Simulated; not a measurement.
Two G0W0 runs on H6PbCI3N (CH3NH3PbI3).

The structure was built from a prototype and need not be the compound's stable phase.

The cell holds 12 atoms: 1 C, 1 N, 6 H, 1 Pb and 3 I. Its edges and angles: a = 6.201 Å, b = 6.271 Å, c = 6.109 Å, α = 90.1°, β = 89.9°, γ = 89.6°.

```yaml
crystal:
  lattice:
    - [6.20116, 0.02149, 0.00323]
    - [0.02149, 6.27099, -0.00287]
    - [0.00323, -0.00287, 6.10904]
  atoms:
    - { symbol: C, position: [0.91121, 0.95767, 0.99970] }
    - { symbol: N, position: [0.12635, 0.05795, 0.00027] }
    - { symbol: H, position: [0.93240, 0.78361, 0.99837] }
    - { symbol: H, position: [0.21622, 0.01515, 0.86178] }
    - { symbol: H, position: [0.82341, 0.00907, 0.85251] }
    - { symbol: H, position: [0.11895, 0.22377, 0.00125] }
    - { symbol: H, position: [0.82335, 0.00725, 0.14777] }
    - { symbol: H, position: [0.21601, 0.01389, 0.13819] }
    - { symbol: Pb, position: [0.48848, 0.48611, 0.49993] }
    - { symbol: I, position: [0.42224, 0.54296, 0.99997] }
    - { symbol: I, position: [0.43835, 0.98405, 0.50015] }
    - { symbol: I, position: [0.97355, 0.41777, 0.49982] }
```

The structure was relaxed with PBEsol-D3(BJ). The runs that relaxed it are not among those shown. Spin-orbit coupling is left out unless a run names it. PAW set soft_2, made with PBE.

The first (start PBEsol, 4×4×4 mesh, 799 empty bands, screening to 130 eV; 1 × NVIDIA H100 80GB HBM3 (shared by 6 runs) with 3 threads of AMD EPYC 7R13 (Zen 3), shared host) gave, on its mesh: starting gap 1.67 eV, G0W0 gap 2.48 eV, RPA ε∞ (mean) 6.65, 6 min.

Q: The second changes empty bands from 799 to 202 and screening cutoff (eV) from 130.0 to 52. What does it give?

It gave: starting gap 1.67 eV, G0W0 gap 2.32 eV, RPA ε∞ (mean) 6.67, 98 s. The G0W0 gap moves by −0.17 eV, +0.00 eV from the start and −0.17 eV from the correction. Σc changes by +0.53 eV at the valence top and +0.36 eV at the conduction bottom, and Σx − Vxc between them by +0.00 eV.

Limits: not at the basis limit; no spin-orbit coupling.

[Paths, hosts, dates, memory and timing lines, banners, echoed tables and standing remarks are left out of the program output.]

[Logs are printed without paths, hosts, clocks, repeated set-up lines and the standing remarks that a program may print on its own settings, such as how far it seeks lower states.]

[Runs of the session that timed out or met a known fault of the program may be left out.]

[Cells called generated may have been cut or substituted from an entry of the Crystallography Open Database or the Materials Project.]

[Hosts, paths, dates, database ids (printed as entryN), source tags and the programs' standing remarks are cut or masked in the printed files.]
